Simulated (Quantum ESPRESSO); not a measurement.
# LiF, rock salt type, strained in the (001) plane, stepped through biaxial strain in the plane, part 2 of 6

What law, if any, do the results for LiF, rock salt type, strained in the (001) plane follow against biaxial strain in the plane?

Quantum ESPRESSO 7.5; plane-wave DFT, PBE, GBRV ultrasoft pseudopotentials.

So far. Step 2 (Relaxing cell and ions of the reference):  The last row is no step: it is a fresh SCF in the final cell with a new plane-wave basis, +0 meV from the row before.

The structure was built from a prototype and need not be the compound's stable phase.

### Step 3. Relaxing cell and ions, -4 %

What the set-up leaves free in this member is relaxed.

Contents of m0.relax.in:

```
&control
  prefix = 'm0.relax'
  outdir = './out'
  pseudo_dir = './pseudo'
  nstep = 40
  forc_conv_thr = 0.001
  calculation = 'vc-relax'
/
&system
  ibrav = 0
  nat = 4
  ntyp = 2
  ecutwfc = 50
  ecutrho = 250
  occupations = 'fixed'
/
&electrons
  conv_thr = 1e-10
  mixing_beta = 0.6
  electron_maxstep = 120
/
&ions
/
&cell
  cell_dofree = 'z'
  press_conv_thr = 0.3
/
ATOMIC_SPECIES
  Li  6.9400  li_pbe_v1.4.uspp.F.UPF
  F   18.9984  f_pbe_v1.4.uspp.F.UPF
CELL_PARAMETERS angstrom
  2.76002239776000 0.00000000000000 0.00000000000000
  0.00000000000000 2.76002239776000 0.00000000000000
  0.00000000000000 0.00000000000000 4.06582730600000
ATOMIC_POSITIONS crystal
  Li  0.000000000000 0.000000000000 0.000000000000
  F   0.500000000000 0.500000000000 0.000000000000
  Li  0.500000000000 0.500000000000 0.500000000000
  F   0.000000000000 0.000000000000 0.500000000000
K_POINTS automatic
  8 8 6 0 0 0
```

Command:

```bash
OMP_NUM_THREADS=1 mpirun -n 4 pw.x -nk 4 -in m0.relax.in > m0.relax.out
```

Log:

```text
[banner, memory and clock lines left out]
Program PWSCF v.7.5 starts
[citation notice left out]

[...]
Message from routine setup:
[...]
bravais-lattice index     =            0
     lattice parameter (alat)  =       5.2157  a.u.
     unit-cell volume          =     209.0118 (a.u.)^3
     number of atoms/cell      =            4
     number of atomic types    =            2
     number of electrons       =        20.00
     number of Kohn-Sham states=           10
     kinetic-energy cutoff     =      50.0000  Ry
     charge density cutoff     =     250.0000  Ry
     scf convergence threshold =      1.0E-10
     mixing beta               =       0.6000
     number of iterations used =            8  plain     mixing
     energy convergence thresh.=      1.0E-04
     force convergence thresh. =      1.0E-03
     press convergence thresh. =      3.0E-01
     Exchange-correlation=  SLA  PW   PBX  PBC
                           (   1   4   3   4   0   0   0)
     nstep                     =           40

[...]
PseudoPot. # 1 for Li read from file:
     ./pseudo/li_pbe_v1.4.uspp.F.UPF
     Pseudo is Ultrasoft, Zval =  3.0
     Generated by new atomic code, or converted to UPF format
     Using radial grid of  751 points,  5 beta functions with:
                l(1) =   0
                l(2) =   0
                l(3) =   0
                l(4) =   1
                l(5) =   1
     Q(r) pseudized with 10 coefficients,  rinner =    1.150   1.150   1.150

     PseudoPot. # 2 for F  read from file:
     ./pseudo/f_pbe_v1.4.uspp.F.UPF
     Pseudo is Ultrasoft, Zval =  7.0
     Generated by new atomic code, or converted to UPF format
     Using radial grid of  799 points,  4 beta functions with:
                l(1) =   0
                l(2) =   0
                l(3) =   1
                l(4) =   1
     Q(r) pseudized with  8 coefficients,  rinner =    0.950   0.950   0.950

     atomic species   valence    mass     pseudopotential
     Li                3.00     6.94000     Li( 1.00)
     F                 7.00    18.99840     F ( 1.00)

     16 Sym. Ops., with inversion, found

[...]
number of k points=    60
[...]
Dense  grid:    13967 G-vectors     FFT dimensions: (  27,  27,  40)

     Smooth grid:     9999 G-vectors     FFT dimensions: (  24,  24,  36)

     Initial potential from superposition of free atoms

     starting charge      19.0985, renormalised to      20.0000
     Starting wfcs are   18 randomized atomic wfcs

     per-process dynamical memory:    18.3 Mb

     Self-consistent Calculation

     iteration #  1     ecut=    50.00 Ry     beta= 0.60
     Davidson diagonalization with overlap
     ethr =  1.00E-02,  avg # of iterations =  1.5

     Threshold (ethr) on eigenvalues was too large:
     Diagonalizing with lowered threshold

     Davidson diagonalization with overlap
     ethr =  2.51E-04,  avg # of iterations =  2.1

     total energy              =    -126.72040743 Ry
     estimated scf accuracy    <       0.05487263 Ry

     iteration #  2     ecut=    50.00 Ry     beta= 0.60
[...]
total energy              =    -126.72439511 Ry
     estimated scf accuracy    <       0.00673679 Ry

     iteration #  3     ecut=    50.00 Ry     beta= 0.60
[...]
total energy              =    -126.72549466 Ry
     estimated scf accuracy    <       0.00075477 Ry

     iteration #  4     ecut=    50.00 Ry     beta= 0.60
[...]
total energy              =    -126.72562028 Ry
     estimated scf accuracy    <       0.00006410 Ry

     iteration #  5     ecut=    50.00 Ry     beta= 0.60
[...]
total energy              =    -126.72563802 Ry
     estimated scf accuracy    <       0.00008690 Ry

     iteration #  6     ecut=    50.00 Ry     beta= 0.60
[...]
total energy              =    -126.72565218 Ry
     estimated scf accuracy    <       0.00000089 Ry

[...]
iteration #  9     ecut=    50.00 Ry     beta= 0.60
[...]
total energy              =    -126.72565338 Ry
     estimated scf accuracy    <          2.7E-09 Ry

     iteration # 10     ecut=    50.00 Ry     beta= 0.60
[...]
total energy              =    -126.72565338 Ry
     estimated scf accuracy    <       0.00000001 Ry

     iteration # 11     ecut=    50.00 Ry     beta= 0.60
[...]
total energy              =    -126.72565338 Ry
     estimated scf accuracy    <          2.6E-09 Ry

     iteration # 12     ecut=    50.00 Ry     beta= 0.60
[...]
End of self-consistent calculation

          k = 0.0000 0.0000 0.0000 (  1237 PWs)   bands (ev):

   -39.4487 -39.3636 -18.8134 -18.0766  -1.9598   0.3134   0.3134   1.2735
     1.2735   1.3613

          k = 0.0000 0.0000 0.1131 (  1245 PWs)   bands (ev):

   -39.4427 -39.3691 -18.7743 -18.1379  -1.7258   0.3749   0.3749   1.1502
     1.2063   1.2063

[...]
highest occupied level (ev):     1.3613

!    total energy              =    -126.72565338 Ry
     estimated scf accuracy    <          1.4E-12 Ry

     The total energy is the sum of the following terms:
     one-electron contribution =     -51.61142951 Ry
     hartree contribution      =      34.14432530 Ry
     xc contribution           =     -25.92319459 Ry
     ewald contribution        =     -83.33535458 Ry

     convergence has been achieved in  12 iterations

     Forces acting on atoms (cartesian axes, Ry/au):

     atom    1 type  1   force =     0.00000000    0.00000000    0.00000000
     atom    2 type  2   force =     0.00000000    0.00000000    0.00000000
     atom    3 type  1   force =     0.00000000    0.00000000    0.00000000
     atom    4 type  2   force =     0.00000000    0.00000000    0.00000000

     Total force =     0.000000     Total SCF correction =     0.000000

     Computing stress (Cartesian axis) and pressure

          total   stress  (Ry/bohr**3)                   (kbar)     P=       67.70
   0.00055260   0.00000000   0.00000000           81.29        0.00        0.00
   0.00000000   0.00055260   0.00000000            0.00       81.29        0.00
   0.00000000   0.00000000   0.00027541            0.00        0.00       40.51

     BFGS Geometry Optimization
     Energy error            =      3.9E-04 Ry
     Gradient error          =      0.0E+00 Ry/Bohr
     Cell gradient error     =      4.1E+01 kbar

     number of scf cycles    =   1
     number of bfgs steps    =   0

     enthalpy           new  =    -126.7256533773 Ry

     new trust radius        =       0.0199087016 bohr
     new conv_thr            =            1.0E-10 Ry

     new unit-cell volume =    210.45089 a.u.^3 (    31.18560 Ang^3 )
     density =      2.76228 g/cm^3

CELL_PARAMETERS (angstrom)
   2.760022398   0.000000000   0.000000000
   0.000000000   2.760022398   0.000000000
   0.000000000   0.000000000   4.093822050

ATOMIC_POSITIONS (crystal)
Li               0.0000000000        0.0000000000        0.0000000000
F                0.5000000000        0.5000000000        0.0000000000
Li               0.5000000000        0.5000000000        0.5000000000
F                0.0000000000        0.0000000000        0.5000000000

[...]
NEW-OLD atomic charge density approx. for the potential
     New effective cutoffs (rho, wfc):  249.35   50.00

     per-process dynamical memory:    21.7 Mb

[...]
!    total energy              =    -126.72600744 Ry
[...]
Total force =     0.000000     Total SCF correction =     0.000000
[...]
number of bfgs steps    =   1
[...]
new trust radius        =       0.0297607712 bohr
[...]
!    total energy              =    -126.72639015 Ry
[...]
Total force =     0.000000     Total SCF correction =     0.000000
[...]
number of bfgs steps    =   2
[...]
new trust radius        =       0.0444139513 bohr
[...]
!    total energy              =    -126.72667119 Ry
[...]
Total force =     0.000000     Total SCF correction =     0.000000
[...]
number of bfgs steps    =   3
[...]
new trust radius        =       0.0165789767 bohr
[...]
!    total energy              =    -126.72669698 Ry
[...]
Total force =     0.000000     Total SCF correction =     0.000000
[...]
number of bfgs steps    =   4
[...]
new trust radius        =       0.0023935847 bohr
[...]
!    total energy              =    -126.72669741 Ry
[...]
Total force =     0.000000     Total SCF correction =     0.000000
[...]
Self-consistent Calculation

     iteration #  1     ecut=    50.00 Ry     beta= 0.60
     Davidson diagonalization with overlap
     ethr =  1.00E-06,  avg # of iterations =  7.9

     total energy              =    -126.72032302 Ry
     estimated scf accuracy    <       0.05950608 Ry

[...]
iteration # 17     ecut=    50.00 Ry     beta= 0.60
[...]
End of self-consistent calculation

          k = 0.0000 0.0000 0.0000 (  1293 PWs)   bands (ev):

   -39.8356 -39.7693 -19.0308 -18.3897  -2.1279   0.1155   0.1155   0.9201
     0.9201   1.0620

          k = 0.0000 0.0000 0.1089 (  1286 PWs)   bands (ev):

   -39.8310 -39.7736 -18.9949 -18.4409  -1.9152   0.1672   0.1672   0.8436
     0.8639   0.8639

[...]
0.56
```

Elapsed: 19 s, on 4 MPI ranks of Intel Xeon Platinum 8488C (Sapphire Rapids), shared host; peak memory 0.27 GiB; 76 s of CPU time.

Step by step:

```csv
step,energy less that of the first step (eV),largest force (eV/Å),volume (Å³)
1,0.0000,0.0000,30.97
2,-0.0048,0.0000,31.19
3,-0.0100,0.0000,31.51
4,-0.0138,0.0000,31.99
5,-0.0142,0.0000,32.17
6,-0.0142,0.0000,32.19
7,-0.0145,0.0000,32.19
```

```csv
"conventional cell, symmetrised",before,after,change
a (Å),2.760,2.760,+0.0 %
b (Å),2.760,2.760,+0.0 %
c (Å),4.066,4.226,+3.9 %
volume (Å³/atom),7.74,8.05,+3.9 %
```

Final coordinates:

```cif
data_structure
_symmetry_space_group_name_H-M 'P 1'
_symmetry_Int_Tables_number 1
_cell_length_a 2.7600
_cell_length_b 2.7600
_cell_length_c 4.2259
_cell_angle_alpha 90.000
_cell_angle_beta 90.000
_cell_angle_gamma 90.000
_cell_volume 32.19
loop_
_atom_site_label
_atom_site_type_symbol
_atom_site_fract_x
_atom_site_fract_y
_atom_site_fract_z
_atom_site_occupancy
Li1 Li 0.00000 0.00000 0.00000 1
F2 F 0.50000 0.50000 0.00000 1
Li3 Li 0.50000 0.50000 0.50000 1
F4 F 0.00000 0.00000 0.50000 1
```

 The last row is no step: it is a fresh SCF in the final cell with a new plane-wave basis, -0 meV from the row before.

This step gave:

| Item | Value |
| --- | --- |
| free energy | -1724.2049 eV |
| valence top, on the run's zero | 1.062 eV |

### Step 4. Ground state, -4 %

The self-consistent run of this member.

Contents of m0.scf.in:

```
&control
  prefix = 'm0.scf'
  outdir = './out'
  pseudo_dir = './pseudo'
  calculation = 'scf'
  tprnfor = .true.
/
&system
  ibrav = 0
  nat = 4
  ntyp = 2
  ecutwfc = 40
  ecutrho = 200
  occupations = 'fixed'
  nbnd = 14
/
&electrons
  conv_thr = 1e-09
  mixing_beta = 0.6
  electron_maxstep = 120
/
ATOMIC_SPECIES
  Li  6.9400  li_pbe_v1.4.uspp.F.UPF
  F   18.9984  f_pbe_v1.4.uspp.F.UPF
CELL_PARAMETERS angstrom
  2.76002239800000 0.00000000000000 0.00000000000000
  0.00000000000000 2.76002239800000 0.00000000000000
  0.00000000000000 0.00000000000000 4.22592311500000
ATOMIC_POSITIONS crystal
  Li  0.000000000000 0.000000000000 0.000000000000
  F   0.500000000000 0.500000000000 0.000000000000
  Li  0.500000000000 0.500000000000 0.500000000000
  F   0.000000000000 0.000000000000 0.500000000000
K_POINTS automatic
  8 8 6 0 0 0
```

Command:

```bash
OMP_NUM_THREADS=1 mpirun -n 4 pw.x -nk 4 -in m0.scf.in > m0.scf.out
```

Log:

```text
[banner, memory and clock lines left out]
Program PWSCF v.7.5 starts
[citation notice left out]

[...]
Message from routine setup:
[...]
bravais-lattice index     =            0
     lattice parameter (alat)  =       5.2157  a.u.
     unit-cell volume          =     217.2418 (a.u.)^3
     number of atoms/cell      =            4
     number of atomic types    =            2
     number of electrons       =        20.00
     number of Kohn-Sham states=           14
     kinetic-energy cutoff     =      40.0000  Ry
     charge density cutoff     =     200.0000  Ry
     scf convergence threshold =      1.0E-09
     mixing beta               =       0.6000
     number of iterations used =            8  plain     mixing
     Exchange-correlation=  SLA  PW   PBX  PBC
                           (   1   4   3   4   0   0   0)

[...]
PseudoPot. # 1 for Li read from file:
     ./pseudo/li_pbe_v1.4.uspp.F.UPF
     Pseudo is Ultrasoft, Zval =  3.0
     Generated by new atomic code, or converted to UPF format
     Using radial grid of  751 points,  5 beta functions with:
                l(1) =   0
                l(2) =   0
                l(3) =   0
                l(4) =   1
                l(5) =   1
     Q(r) pseudized with 10 coefficients,  rinner =    1.150   1.150   1.150

     PseudoPot. # 2 for F  read from file:
     ./pseudo/f_pbe_v1.4.uspp.F.UPF
     Pseudo is Ultrasoft, Zval =  7.0
     Generated by new atomic code, or converted to UPF format
     Using radial grid of  799 points,  4 beta functions with:
                l(1) =   0
                l(2) =   0
                l(3) =   1
                l(4) =   1
     Q(r) pseudized with  8 coefficients,  rinner =    0.950   0.950   0.950

     atomic species   valence    mass     pseudopotential
     Li                3.00     6.94000     Li( 1.00)
     F                 7.00    18.99840     F ( 1.00)

     16 Sym. Ops., with inversion, found

[...]
number of k points=    60
[...]
Dense  grid:    10447 G-vectors     FFT dimensions: (  24,  24,  36)

     Smooth grid:     7437 G-vectors     FFT dimensions: (  24,  24,  36)

     Initial potential from superposition of free atoms

     starting charge      19.0985, renormalised to      20.0000
     Starting wfcs are   18 randomized atomic wfcs

     per-process dynamical memory:    15.4 Mb

     Self-consistent Calculation

     iteration #  1     ecut=    40.00 Ry     beta= 0.60
     Davidson diagonalization with overlap
     ethr =  1.00E-02,  avg # of iterations =  3.1

     Threshold (ethr) on eigenvalues was too large:
     Diagonalizing with lowered threshold

     Davidson diagonalization with overlap
     ethr =  2.75E-04,  avg # of iterations =  2.1

     total energy              =    -126.72008169 Ry
     estimated scf accuracy    <       0.05868072 Ry

     iteration #  2     ecut=    40.00 Ry     beta= 0.60
[...]
total energy              =    -126.72414858 Ry
     estimated scf accuracy    <       0.00949168 Ry

     iteration #  3     ecut=    40.00 Ry     beta= 0.60
[...]
total energy              =    -126.72602065 Ry
     estimated scf accuracy    <       0.00166824 Ry

     iteration #  4     ecut=    40.00 Ry     beta= 0.60
[...]
total energy              =    -126.72628398 Ry
     estimated scf accuracy    <       0.00001605 Ry

     iteration #  5     ecut=    40.00 Ry     beta= 0.60
[...]
total energy              =    -126.72629784 Ry
     estimated scf accuracy    <       0.00000693 Ry

     iteration #  6     ecut=    40.00 Ry     beta= 0.60
[...]
total energy              =    -126.72629955 Ry
     estimated scf accuracy    <       0.00000014 Ry

     iteration #  7     ecut=    40.00 Ry     beta= 0.60
[...]
total energy              =    -126.72629954 Ry
     estimated scf accuracy    <       0.00000009 Ry

     iteration #  8     ecut=    40.00 Ry     beta= 0.60
[...]
total energy              =    -126.72629956 Ry
     estimated scf accuracy    <          1.3E-09 Ry

     iteration #  9     ecut=    40.00 Ry     beta= 0.60
[...]
End of self-consistent calculation

          k = 0.0000 0.0000 0.0000 (   921 PWs)   bands (ev):

   -39.8364 -39.7700 -19.0308 -18.3899  -2.1275   0.1153   0.1153   0.9205
     0.9205   1.0623  10.1492  15.0275  18.2993  18.6004

          k = 0.0000 0.0000 0.1089 (   948 PWs)   bands (ev):

   -39.8318 -39.7743 -18.9950 -18.4410  -1.9150   0.1670   0.1670   0.8437
     0.8639   0.8639  10.4179  14.5589  18.5279  18.8736

[...]
highest occupied, lowest unoccupied level (ev):     1.0623   10.1492

!    total energy              =    -126.72629956 Ry
     estimated scf accuracy    <          2.8E-11 Ry

     The total energy is the sum of the following terms:
     one-electron contribution =     -53.54216668 Ry
     hartree contribution      =      34.87640430 Ry
     xc contribution           =     -25.89317132 Ry
     ewald contribution        =     -82.16736585 Ry

     convergence has been achieved in   9 iterations

     Forces acting on atoms (cartesian axes, Ry/au):

     atom    1 type  1   force =     0.00000000    0.00000000    0.00000000
     atom    2 type  2   force =     0.00000000    0.00000000    0.00000000
     atom    3 type  1   force =     0.00000000    0.00000000    0.00000000
     atom    4 type  2   force =     0.00000000    0.00000000    0.00000000

     Total force =     0.000000     Total SCF correction =     0.000000

[...]
```

Elapsed: 3.8 s, on 4 MPI ranks; peak memory 0.23 GiB.

Numbers from this step:

- free energy: -1724.1991 eV
- conduction bottom, on the run's zero: 10.15 eV
- gap by band count: 9.087 eV

(Part 2 of 6 ends here.)

[Logs are printed without paths, hosts, clocks, repeated set-up lines and the standing remarks that a program may print on its own settings, such as how far it seeks lower states.]

[Hosts, paths, dates, database ids (printed as entryN), source tags and the programs' standing remarks are cut or masked in the printed files.]

[Maps of the electrostatic potential energy from the unnamed code leave out the sawtooth potential of an applied field or a dipole correction, so their vacuum need not be flat; planar profiles and work functions include it.]
